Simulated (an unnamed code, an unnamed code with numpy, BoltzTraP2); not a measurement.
# Lu2PN (invented, CuAu-ordered zincblende type): deformation potentials from strained cells, part 2 of 2

What does a small strain do to the gap and valleys of Lu2PN (invented, CuAu-ordered zincblende type)? The cell was relaxed beforehand at this level; its volume lies 31.1 % under that of the starting entry.

unnamed code; DFT PBE, scalar-relativistic, plane waves, PAW.

So far. Step 5 (Strained cell: uniform, -0.5 %): The pressure is 1.31 GPa.

## Step 8: Strained cell: along z, +0.5 % (continued)

From the run's Fermi level; bands 1 to 30 are filled. Levels at the listed points:

| k1 | k2 | k3 | band 28 (eV) | band 29 (eV) | band 30 (eV) | band 31 (eV) | band 32 (eV) | band 33 (eV) |
| --- | --- | --- | --- | --- | --- | --- | --- | --- |
| 0 | 0 | 0 | -1.568 | -0.2091 | -0.2091 | 0.1711 | 2.863 | 3.476 |
| 0 | 0.5 | 0 | -1.78 | -1.518 | -0.1713 | 2.102 | 2.664 | 3.724 |
| 0.5 | 0 | 0 | -1.78 | -1.518 | -0.1713 | 2.102 | 2.664 | 3.724 |

## Step 9: Strained cell: along z, -0.5 %

The opposite sign, so that central differences cancel the even orders.

The cell differs from the one that the last finished run ended in (c 5.569 → 5.514 Å).

Contents of input.yaml:

```yaml
crystal:
  lattice:
    - [3.9910995281, 0.0, 0.0]
    - [0.0, 3.9910995281, 0.0]
    - [0.0, 0.0, 5.5138230439]
  atoms:
    - { symbol: "N", position: [0.0, 0.0, 0.0] }
    - { symbol: P, position: [0.5, 0.5, 0.5] }
    - { symbol: Lu, position: [0.0, 0.5, 0.1951219788] }
    - { symbol: Lu, position: [0.5, 0.0, 0.8048780212] }
kpoints:
  mp_grid: { grid: [8, 8, 6] }
hamiltonian:
  xc: pbe
scf:
  occupations: { method: gaussian, width: 0.01 }
  n_extra_bands: 7
output:
  forces: true
  stress: true
  eigenvalues: true
  eigenstates: { kpoints: [[0.0, 0.0, 0.0], [0.0, 0.5, 0.0], [0.5, 0.0, 0.0]] }
  write_potential: true
  volumetric_format: npy
relax:
  adjacent_minimum: "off"
  f_tol: 0.002
  max_steps: 30
```

Launch:

```console
$ dft run input.yaml --threads 2 --pin off --max-ram 5120MiB --backend cpu --events-out ev --progress --plain --runs-dir out
```

Numbers of over 12 decimals in the logs are rounded to 6 here.

Log:

```text
[...]
Crystal: 4 atoms, lattice volume = 87.829 Å³
Basis set: ecut = 420 eV, 1723 PW (Γ), exchange–correlation on 54×54×80 points (8 copies of the dense FFT grid, shifted against one another)
Bands: 37, of which v1, the nominal top of the filled ones, is band 30 counted from 1 (29 counted from 0)
Symmetry: 8 space group operations
[...]
k-point 59: bands = [... 26 lower, 8.3910, 8.3910, 9.1385, 9.4789, 10.9142, 12.2185, 13.0432, 13.0432, ... 3 higher]
--- Relaxed structure (4 steps of the walk, 4 accepted, 0 SCFs on fresh bases) ---
  F+E_penalty+E_count = -30609.26365493 eV   max|allowed force component| = 2.598e-5 eV/Å
  atoms:
    - { symbol: N, position: [0, 0.0, 0] }
    - { symbol: P, position: [0.5, 0.5, 0.5] }
    - { symbol: Lu, position: [0, 0.5, 0.194700] }
    - { symbol: Lu, position: [0.5, 0.0, 0.805300] }
[key lines of the parts left out:]
SCF converged after 4 iterations
Free energy (F): -30609.263655 eV
Fermi energy:    10.021504 eV
P = ⅓ Tr σ = 0.4095 GPa (4.095 kbar)
```

Run time: 55 s. Hardware: 2 threads of Arm Neoverse V2, shared host; peak memory 0.45 GiB.

From the run's Fermi level; bands 1 to 30 are filled. Levels at the listed points:

| k1 | k2 | k3 | band 28 (eV) | band 29 (eV) | band 30 (eV) | band 31 (eV) | band 32 (eV) | band 33 (eV) |
| --- | --- | --- | --- | --- | --- | --- | --- | --- |
| 0 | 0 | 0 | -1.565 | -0.232 | -0.232 | 0.197 | 2.883 | 3.503 |
| 0 | 0.5 | 0 | -1.79 | -1.494 | -0.1972 | 2.1 | 2.642 | 3.729 |
| 0.5 | 0 | 0 | -1.79 | -1.494 | -0.1972 | 2.1 | 2.642 | 3.729 |

## Step 10: Deformation potentials

Levels of different cells share no zero. Differences between bands need none; single edges are taken against the potential at the nuclei and a deep semicore band.

This step: DFT PBE, scalar-relativistic, plane waves, PAW (unnamed code with numpy post-processing).

This step gave:

```yaml
modulus_for_uniform_scaling_voigt: 85 GPa
conduction_volume_potential: 3.16 eV, from the deepest semicore band
valence_volume_potential: 3.321 eV, from the deepest semicore band
longitudinal_constants: 122.4, 122.4, 86 GPa, along x, y and z of the run's Cartesian frame, ions relaxed
effective_acoustic_potentials: 3.09, 4.96 eV, electrons and holes, as the scattering model takes them: the volume part, with a shear part where a uniaxial potential or b and d were obtained; below cubic symmetry the r.m.s. over the strain directions that were run, each counted once
bulk_modulus: 83.4 GPa
volume_deformation_potential_of_the_gap: -0.162 eV, dE_gap/dlnV
pressure_coefficient_of_the_gap: 28.3 meV/GPa
```

Central differences at +-0.005; hydro per unit volume strain; mean over a degenerate set; potential at the nuclei: smooth potential under a Gaussian of 0.2 Å, mean over atoms; neither reference gives absolute potentials. Deformation, by row:

| strain | band | point | kx (Å⁻¹) | ky (Å⁻¹) | kz (Å⁻¹) | dE/d(strain), from the electrostatic potential at the nuclei (eV) | the same from the deepest semicore band (eV) | lowest branch less the mean (eV) | highest branch less the mean (eV) |
| --- | --- | --- | --- | --- | --- | --- | --- | --- | --- |
| hydro | conduction | Γ | 0 | 0 | 0 | 1.89 | 3.16 | - | - |
| hydro | valence | X | 0 | -0.787 | 0 | 2.051 | 3.321 | - | - |
| xx | conduction | Γ | 0 | 0 | 0 | 2.935 | 4.255 | - | - |
| xx | valence | X | 0 | -0.787 | 0 | -2.146 | -0.826 | - | - |
| xx | valence | X | -0.787 | 0 | 0 | 3.341 | 4.661 | - | - |
| zz | conduction | Γ | 0 | 0 | 0 | -0.214 | 0.991 | - | - |
| zz | valence | X | 0 | -0.787 | 0 | 4.964 | 6.17 | - | - |

One per cent more volume, by uniform scaling, moves the gap of 0.37 eV by -2 meV.

## Step 11: Summary of results

```
modulus for uniform scaling (Voigt)     : 85 GPa
conduction volume potential             : 3.16 eV, from the deepest semicore band
valence volume potential                : 3.321 eV, from the deepest semicore band
longitudinal constants                  : 122.4, 122.4, 86 GPa, along x, y and z of the run's Cartesian frame, ions relaxed
effective acoustic potentials           : 3.09, 4.96 eV, electrons and holes, as the scattering model takes them: the volume part, with a shear part where a uniaxial potential or b and d were obtained; below cubic symmetry the r.m.s. over the strain directions that were run, each counted once
bulk modulus                            : 83.4 GPa
volume deformation potential of the gap : -0.162 eV, dE_gap/dlnV
pressure coefficient of the gap         : 28.3 meV/GPa
```

The gap changes by -0.16 eV per unit of uniform volume strain, and by 28 meV per GPa of hydrostatic pressure. The gap hardly moves with uniform scaling of the cell. Pressure strains the axes unevenly, so the pressure coefficient follows from the strain along each axis and is not the volume potential over the bulk modulus. Differences between bands need no reference. Shifts of a single edge depend on the reference, and neither one used here is absolute. Spin–orbit coupling is left out, which can shift and split bands of the heavier elements. The structure was built on a prototype and is not known to exist; its stability against other structures was not tested. Heavy hole masses rest on level differences of a few meV, which the changing plane-wave count disturbs at this cutoff; they can be off by a quarter. Below cubic symmetry pressure strains the axes unequally, so the pressure coefficient is built from the potentials along the axes and differs from −a/B.

[Launcher and loader lines and one remark on files are left out of these logs.]

[Logs are printed without paths, hosts, clocks, repeated set-up lines and the standing remarks that a program may print on its own settings, such as how far it seeks lower states.]

[Hosts, paths, dates, database ids (printed as entryN), source tags and the programs' standing remarks are cut or masked in the printed files.]
